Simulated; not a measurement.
**BP (honeycomb bilayer): G0W0 under other settings**

Aim: change settings of a G0W0 run on BP (honeycomb bilayer) and see what moves.

Main program and level: unnamed code; G0W0 on PBEsol, plane waves, PAW; PAW set soft_1.

## 1. The structure

The cell holds 4 atoms: 2 B and 2 P. Its edges and angles: a = 3.192 Å, b = 3.192 Å, c = 30.200 Å, α = 90.0°, β = 90.0°, γ = 120.0°. Regions: layer 1 (BP-hc), 2 atoms (1 B and 1 P); layer 2 (BP-hc), 2 atoms (1 B and 1 P). Vacuum lies along c.

The structure was relaxed with PBEsol-D3(BJ). The runs that relaxed it are not among those shown. The Coulomb interaction is cut off across the vacuum.

## 2. The base run: 6×6×1 mesh, 392 empty bands, screening to 75 eV, PAW set soft_1 files

G0W0 replaces the xc potential by the self-energy, built once from these orbitals. Only a window of levels is corrected, while the sums run over the empty bands that the input names. This step takes PAW set soft_1 files.

Contents of input.yaml:

```yaml
crystal:
  lattice:
    - [3.1917572762, 0.0, 0.0]
    - [-1.5958786381, 2.7641428839, 0.0]
    - [0.0, 0.0, 30.2]
  atoms:
    - { symbol: B, position: [0.3333333333, 0.6666666667, 0.4431928281] }
    - { symbol: P, position: [0.6666666667, 0.3333333333, 0.4424602875] }
    - { symbol: B, position: [0.0, 0.0, 0.5575397125] }
    - { symbol: P, position: [0.3333333333, 0.6666666667, 0.5565501391] }
  periodic: [true, true, false]
kpoints:
  mp_grid: { grid: [6, 6, 1] }
hamiltonian:
  xc: pbesol
  pseudopotentials: { kind: paw, paw: { folder: soft_1 }, xc_functional: pbe }
scf:
  occupations: { method: fixed }
  convergence: { dr2_threshold: 1.0e-10 }
gw:
  n_empty_bands: 392
  ecut_chi: 75.0
  qp_bands: [v2, c2]
  qp_kpoints: band_edges
  screening: { model: contour_deformation }
```

Started as:

```
> dft run input.yaml --threads 4 --pin off --max-ram 17510MiB --backend cpu --events-out ev --progress --plain --runs-dir out
```

Numbers of over 12 decimals in the logs are rounded to 6 here.

Output:

```text
Engine: dft, x86_64-unknown-linux-gnu
Pseudopotentials: kind: paw
Pseudopotential: B, paw, valence charge 3, recommended cutoff 420 eV (normal), soft_1/B.paw
Pseudopotential: P, paw, valence charge 5, recommended cutoff 420 eV (normal), soft_1/P.paw
Functional definition: PBEsol
  exchange = pbesol_x
  correlation = pbesol_c
Crystal: 4 atoms, lattice volume = 266.439 Å³
Basis set: ecut = 420 eV, 5273 PW (Γ)
Bands: 12, of which v1, the nominal top of the filled ones, is band 8 counted from 1 (7 counted from 0)
Symmetry: 6 space group operations
Space group: P3m1 (ITA 156), of the structure as read, at distance tolerance 6.4e-5 Å
k-points: 7 of 36 (time reversal used)
Non-local potential: B, projectors of the file, l = 0: 2, l = 1: 2, l = 2: 1
Non-local potential: P, projectors of the file, l = 0: 2, l = 1: 2, l = 2: 1
PAW form: soft (Blöchl's): semilocal exchange-correlation on the pseudo side does not see the compensation charge
PAW frozen core: B, regenerated for the run's functional, and the local potential with it (the file was generated under x = pbe(κ = 0.804, μ = 0.219515), c = pbe(β = 0.066725))
PAW frozen core: P, regenerated for the run's functional, and the local potential with it (the file was generated under x = pbe(κ = 0.804, μ = 0.219515), c = pbe(β = 0.066725))
PAW one-centre angular grid: B, 110 points (default); XC on 64 Gauss nodes
PAW one-centre angular grid: P, 110 points (default); XC on 64 Gauss nodes
Initial density: superposition of atomic densities (neutral atoms: chi_scale 0, normalization atom)
Initial wavefunctions: pseudopotential atomic-orbital guess
Functional: x = pbesol(κ = 0.804, μ = 0.123457), c = pbesol(β = 0.046)
SCF iter   1: F=—  HF=-1786.865341 eV  |F-HF|=—  |Δ(HF+E_count)|=         —  Δρ=3.88e-2  dr2=4.66e0  ethr=3.10e-3  ⟨swp⟩=7.7  Hψ=695  notcnv=0  defer=11
preconditioner: auto → none  [insulator: Δε(μ)=0.041 eV  Ē_g=10.154 eV  n_scr=16 (ndim 8)  ℏωp=9.1 eV  f_vac=0.717  ε∞_Penn≈1.8]
SCF iter   2: F=—  HF=-1785.429762 eV  |F-HF|=—  |Δ(HF+E_count)|=    1.44e0  Δρ=1.47e-2  dr2=6.24e-1  ethr=3.10e-3  ⟨swp⟩=5.1  Hψ=340  notcnv=0  defer=12
SCF iter   3: F=—  HF=-1785.340593 eV  |F-HF|=—  |Δ(HF+E_count)|=   8.92e-2  Δρ=6.52e-3  dr2=5.26e-1  ethr=3.10e-3  ⟨swp⟩=4.6  Hψ=256  notcnv=0  defer=12
SCF iter   4: F=—  HF=-1785.348585 eV  |F-HF|=—  |Δ(HF+E_count)|=   7.99e-3  Δρ=5.60e-3  dr2=1.22e0  ethr=3.10e-3  ⟨swp⟩=4.3  Hψ=247  notcnv=0  defer=13  recentre
SCF iter   5: F=—  HF=-1785.271186 eV  |F-HF|=—  |Δ(HF+E_count)|=   7.74e-2  Δρ=2.78e-3  dr2=9.26e-2  ethr=3.10e-3  ⟨swp⟩=3.3  Hψ=236  notcnv=0  defer=13
SCF iter   6: F=—  HF=-1785.262127 eV  |F-HF|=—  |Δ(HF+E_count)|=   9.06e-3  Δρ=1.27e-3  dr2=3.18e-2  ethr=5.79e-4  ⟨swp⟩=2.4  Hψ=133  notcnv=0  defer=14
[...]
E_smearing   = -0.000000  (= −TS)
  E_closure    = -0.000000  (closes the sum)
  Σ components = -1785.257171   (vs F -1785.257171, Δ=0.00e0)
--- Band table (eV; the first three rows and the last of 7) ---
  k-point 0: bands = [... 4 lower, -6.9708, -6.9708, -6.6709, -6.6709, -1.3382 (-1.3384°), -0.6878, -0.6878, -0.5303]
  k-point 1: bands = [... 4 lower, -8.4762, -8.1556, -7.6719, -7.3599, -1.4012 (-1.4012°), -1.0594 (-1.0594°), -0.7242, 0.0149]
  k-point 2: bands = [... 4 lower, -8.6404, -8.3852, -8.3197, -6.9084, -2.3672, -2.1617, -1.7622, -1.1353]
  k-point 6: bands = [... 4 lower, -11.7392, -11.4386, -5.6892, -5.1278, -4.5528, -3.8713, 0.8275, 1.2747]
  ° read free of the cell's end (the report's vacuum.weakly_bound_levels)
--- G₀W₀: contour deformation, 7 samples at zero and on the imaginary axis and 2 off it, 36 q-points, 392 empty bands' worth ---
  eigenvalues of the whole cell's RPA ε∞ on this k-mesh (on a slab, of 1 + 4πα/V) = 1.1796, 7.1347, 7.1347; static W/v taken at q = 0 is 0.347677
  gw.qp_kpoints: band_edges: 5 of 7 stored k-points solved, in 1 pass; an edge of the gap read off the rows below is read off those points alone
    valence top: of the k-points left out ik 2 came nearest to being solved in a further pass, in band 8 (counted from 1, as in the quasiparticle table): it holds the edge there only if its correction is more favourable than any solved in that band by at least 1.781 eV; those differ by 0.072 eV
    conduction bottom: of the k-points left out ik 2 came nearest to being solved in a further pass, in band 9 (counted from 1, as in the quasiparticle table): it holds the edge there only if its correction is more favourable than any solved in that band by at least 1.924 eV; those differ by 0.500 eV
  `?` marks the rows in doubt; gw_qp.tsv's column doubts and the gw_qp event give each row's grounds
    ik  band        ε_KS         Σx   Σc(E_QP)       V_xc       Z   E_QP_lin       E_QP  E_QP is
     0     7     -6.6709   -17.7933     2.3490   -15.1579  0.6539    -6.9712    -6.9573  root
     0     8     -6.6709   -17.7933     2.3490   -15.1579  0.6539    -6.9712    -6.9573  root
     0     9     -1.3382    -2.4541    -2.9260    -5.3730  0.7237    -1.3454    -1.3454  root
     0    10     -0.6878    -7.7771    -5.0111   -13.3093  0.6373    -0.0587    -0.1666  root ?
     1     7     -7.6719   -17.7768     2.5752   -14.9075  0.6377    -7.9809    -7.9661  root
     1     8     -7.3599   -17.7872     2.5536   -14.9326  0.6432    -7.6761    -7.6609  root
     1     9     -1.4012    -7.4927    -4.7638   -12.7493  0.6506    -0.8332    -0.9085  root ?
     1    10     -1.0594    -6.8675    -4.5442   -11.8702  0.6547    -0.5485    -0.6009  root ?
     3     7     -6.7856   -13.5987     1.4973   -11.8610  0.6310    -7.0365    -7.0260  root
     3     8     -6.0573   -13.3945     1.1169   -12.0456  0.6426    -6.2969    -6.2892  root
     3     9     -3.8840    -7.5617    -3.4631   -11.2678  0.6584    -3.6328    -3.6410  root
[...]
6     7     -5.6892   -12.8924     0.4688   -12.2612  0.6543    -5.8548    -5.8515  root
     6     8     -5.1278   -13.6559     0.7224   -12.7049  0.6526    -5.3638    -5.3564  root
     6     9     -4.5528    -7.6197    -3.2023   -11.0764  0.6545    -4.2887    -4.2983  root
     6    10     -3.8713    -8.4137    -3.2082   -11.8558  0.6554    -3.6297    -3.6373  root
[key lines of the parts left out:]
SCF converged after 15 iterations
Free energy (F): -1785.257171 eV
Fermi energy:    -5.127817 eV
```

Elapsed: 47 s, on 4 threads of Intel Xeon 6975P-C (Granite Rapids), shared host; peak memory 3.2 GiB; 3 min of CPU time.

This step gave:

| Property | Result |
| --- | --- |
| bands summed | 400 |
| plane waves in the screening matrix | 379 |
| q-points in the mesh | 36 |
| G0W0 gap on the mesh | 1.058 eV |
| k of the valence top | 0.3333, 0.3333, 0 |
| k of the conduction bottom | 0.3333, 0.3333, 0 |
| starting gap on the mesh | 0.5750 eV |
| Z at the valence top | 0.6526 |
| Z at the conduction bottom | 0.6545 |
| least direct G0W0 gap on the computed points | 1.058 eV |

The gap on the mesh goes from 0.58 eV to 1.06 eV, a correction of +0.48 eV. Between the two edge states, bare exchange in place of the xc potential would open the gap by 4.41 eV, and correlation takes back 3.92 eV.

## 3. Variant: norm-conserving files, smooth pair densities

This step: G0W0 on PBEsol, plane waves, norm-conserving pseudopotentials.

input.yaml, as its differences from that of step 2:

```diff
@@ -12,12 +12,11 @@
 kpoints:
-  mp_grid: { grid: [6, 6, 1] }
+  mp_grid: { grid: [3, 3, 1] }
 hamiltonian:
   xc: pbesol
-  pseudopotentials: { kind: paw, paw: { folder: soft_1 }, xc_functional: pbe }
+  pseudopotentials: { kind: nc }
 scf:
   occupations: { method: fixed }
-  convergence: { dr2_threshold: 1.0e-10 }
 gw:
-  n_empty_bands: 392
-  ecut_chi: 75.0
+  n_empty_bands: 432
+  ecut_chi: 80
   qp_bands: [v2, c2]
@@ -25 +24,2 @@
   screening: { model: contour_deformation }
+  pair_densities: pseudo
```

Output:

```text
[... 1 set-up line as in the run before ...]
Pseudopotentials: kind: nc
Pseudopotential: B, nc, valence charge 3, recommended cutoff 1034.032677 eV (normal), B.nc.paw (PseudoDojo's, or run here from an input of PseudoDojo's: the run reads no file of this project's for it)
Pseudopotential: P, nc, valence charge 5, recommended cutoff 598.650497 eV (normal), P.nc.paw (PseudoDojo's, or run here from an input of PseudoDojo's: the run reads no file of this project's for it)
[... 3 set-up lines as in the run before ...]
Crystal: 4 atoms, lattice volume = 266.439 Å³
Basis set: ecut = 1034.032677 eV, 20277 PW (Γ)
Bands: 12, of which v1, the nominal top of the filled ones, is band 8 counted from 1 (7 counted from 0)
[... 2 set-up lines as in the run before ...]
k-points: 3 of 9 (time reversal used)
Non-local potential: B, projectors of the file, l = 0: 2, l = 1: 2
Non-local potential: P, projectors of the file, l = 0: 2, l = 1: 2, l = 2: 2
[... 3 set-up lines as in the run before ...]
SCF iter   1: F=—  HF=-537.443104 eV  |F-HF|=—  |Δ(HF+E_count)|=         —  Δρ=4.04e-2  dr2=5.86e0  ethr=3.10e-3  ⟨swp⟩=7.3  Hψ=298  notcnv=0  defer=3
preconditioner: auto → none  [insulator: Δε(μ)=0.000 eV  Ē_g=9.941 eV  n_scr=16 (ndim 8)  ℏωp=9.1 eV  f_vac=0.717  ε∞_Penn≈1.8]
SCF iter   2: F=—  HF=-538.552519 eV  |F-HF|=—  |Δ(HF+E_count)|=    1.11e0  Δρ=2.23e-2  dr2=2.26e1  ethr=3.10e-3  ⟨swp⟩=7.7  Hψ=195  notcnv=0  defer=5  recentre
[...]
SCF iter   9: F=—  HF=-535.714992 eV  |F-HF|=—  |Δ(HF+E_count)|=   3.36e-3  Δρ=7.32e-4  dr2=7.79e-3  ethr=1.30e-4  ⟨swp⟩=2.7  Hψ=69  notcnv=0  defer=5
SCF iter  10: F=—  HF=-535.714872 eV  |F-HF|=—  |Δ(HF+E_count)|=   1.19e-4  Δρ=5.13e-4  dr2=6.92e-3  ethr=4.87e-5  ⟨swp⟩=3.0  Hψ=51  notcnv=0  defer=6
[...]
SCF iter  91: F=—  HF=-535.714455 eV  |F-HF|=—  |Δ(HF+E_count)|=   1.59e-4  Δρ=1.24e-2  dr2=4.67e0  ethr=7.57e-6  ⟨swp⟩=1.0  Hψ=36  notcnv=0
SCF iter  92: F=—  HF=-535.713968 eV  |F-HF|=—  |Δ(HF+E_count)|=   4.87e-4  Δρ=2.33e-4  dr2=1.66e-3  ethr=7.57e-6  ⟨swp⟩=1.0  Hψ=36  notcnv=0
SCF iter  93: F=—  HF=-535.713943 eV  |F-HF|=—  |Δ(HF+E_count)|=   2.49e-5  Δρ=2.27e-4  dr2=1.57e-3  ethr=7.57e-6  ⟨swp⟩=1.0  Hψ=36  notcnv=0
SCF iter  94: F=—  HF=-535.715829 eV  |F-HF|=—  |Δ(HF+E_count)|=   1.89e-3  Δρ=1.24e-2  dr2=4.68e0  ethr=7.57e-6  ⟨swp⟩=1.0  Hψ=36  notcnv=0  recentre
SCF iter  95: F=—  HF=-535.715464 eV  |F-HF|=—  |Δ(HF+E_count)|=   3.65e-4  Δρ=1.24e-2  dr2=4.68e0  ethr=7.57e-6  ⟨swp⟩=1.0  Hψ=36  notcnv=0
SCF iter  96: F=—  HF=-535.713963 eV  |F-HF|=—  |Δ(HF+E_count)|=   1.50e-3  Δρ=2.31e-4  dr2=1.63e-3  ethr=7.57e-6  ⟨swp⟩=1.0  Hψ=36  notcnv=0
SCF iter  97: F=—  HF=-535.713936 eV  |F-HF|=—  |Δ(HF+E_count)|=   2.76e-5  Δρ=2.25e-4  dr2=1.53e-3  ethr=7.57e-6  ⟨swp⟩=1.0  Hψ=36  notcnv=0
SCF iter  98: F=—  HF=-535.713937 eV  |F-HF|=—  |Δ(HF+E_count)|=   8.58e-7  Δρ=2.24e-4  dr2=1.53e-3  ethr=7.57e-6  ⟨swp⟩=5.7  Hψ=238  notcnv=0
SCF iter  99: F=—  HF=-535.713933 eV  |F-HF|=—  |Δ(HF+E_count)|=   4.15e-6  Δρ=2.23e-4  dr2=1.52e-3  ethr=7.57e-6  ⟨swp⟩=1.0  Hψ=84  notcnv=0
SCF iter 100: F=—  HF=-535.713933 eV  |F-HF|=—  |Δ(HF+E_count)|=   1.16e-8  Δρ=2.23e-4  dr2=1.52e-3  ethr=7.57e-6  ⟨swp⟩=1.0  Hψ=84  notcnv=0
Error: did not converge after 100 iterations: dr2 = 1.52e-3 (threshold 1.00e-7), under the density mixer `msr1`, which `scf.mixing.algorithm: auto` chose by the deck's other keys (type `scf.mixing.algorithm: msr1` to keep it); at k-index 2, counted from 0 in this SCF's own list of k-points, the highest band that the last eigensolve's fill by count filled, -4.832983 eV, and the lowest that it left empty, -4.826282 eV, [...]
```

Elapsed: 4.4 s, on 4 threads; peak memory 0.61 GiB.

Against the base:

```
              setting            base          variant
                files  PAW set soft_1  norm-conserving
                 mesh           6×6×1            3×3×1
          empty bands             392              432
screening cutoff (eV)            75.0               80
       pair densities               -           pseudo
```

Residual by cycle:

cycle, log10 residual and a bar from the least value:
```
        1        0.8 ##############################
       10       -2.2 ######
       19        0.7 #############################
       28        0.7 #############################
       37       -2.9 
       46       -2.9 
       55       -2.9 
       64        0.7 #############################
       73       -2.9 
       82        0.7 #############################
       91        0.7 #############################
      100       -2.8 #
```

No converged result was reached; the numbers in the log don't describe the system.

After 100 cycles the residual stands at 0.0015, against 0.0014 at cycle 51 and a least value of 0.0012.

The program's message: “Error: did not converge after 100 iterations: dr2 = 1.52e-3 (threshold 1.00e-7), under the density mixer `msr1`, which `scf.mixing.algorithm: auto` chose by the deck's other keys (type `scf.mixing.alg …”

## 4. Outcome

```yaml
base: 1.06 eV, 47 s
norm_conserving_files_smooth_pair_densities: not converged, 4.4 s
```

**Reading.** Norm-conserving files, smooth pair densities: the run ended as not converged. All runs here use a coarse mesh and modest cutoffs; they test settings and are not final values. The mesh in the plane is coarse for a sheet; gap and any exciton binding can still move on denser ones.

[Paths, hosts, dates, memory and timing lines, banners, echoed tables and standing remarks are left out of the program output.]

[Logs are printed without paths, hosts, clocks, repeated set-up lines and the standing remarks that a program may print on its own settings, such as how far it seeks lower states.]

[Runs of the session that timed out or met a known fault of the program may be left out.]

[Cells called generated may have been cut or substituted from an entry of the Crystallography Open Database or the Materials Project.]

[Hosts, paths, dates, database ids (printed as entryN), source tags and the programs' standing remarks are cut or masked in the printed files.]
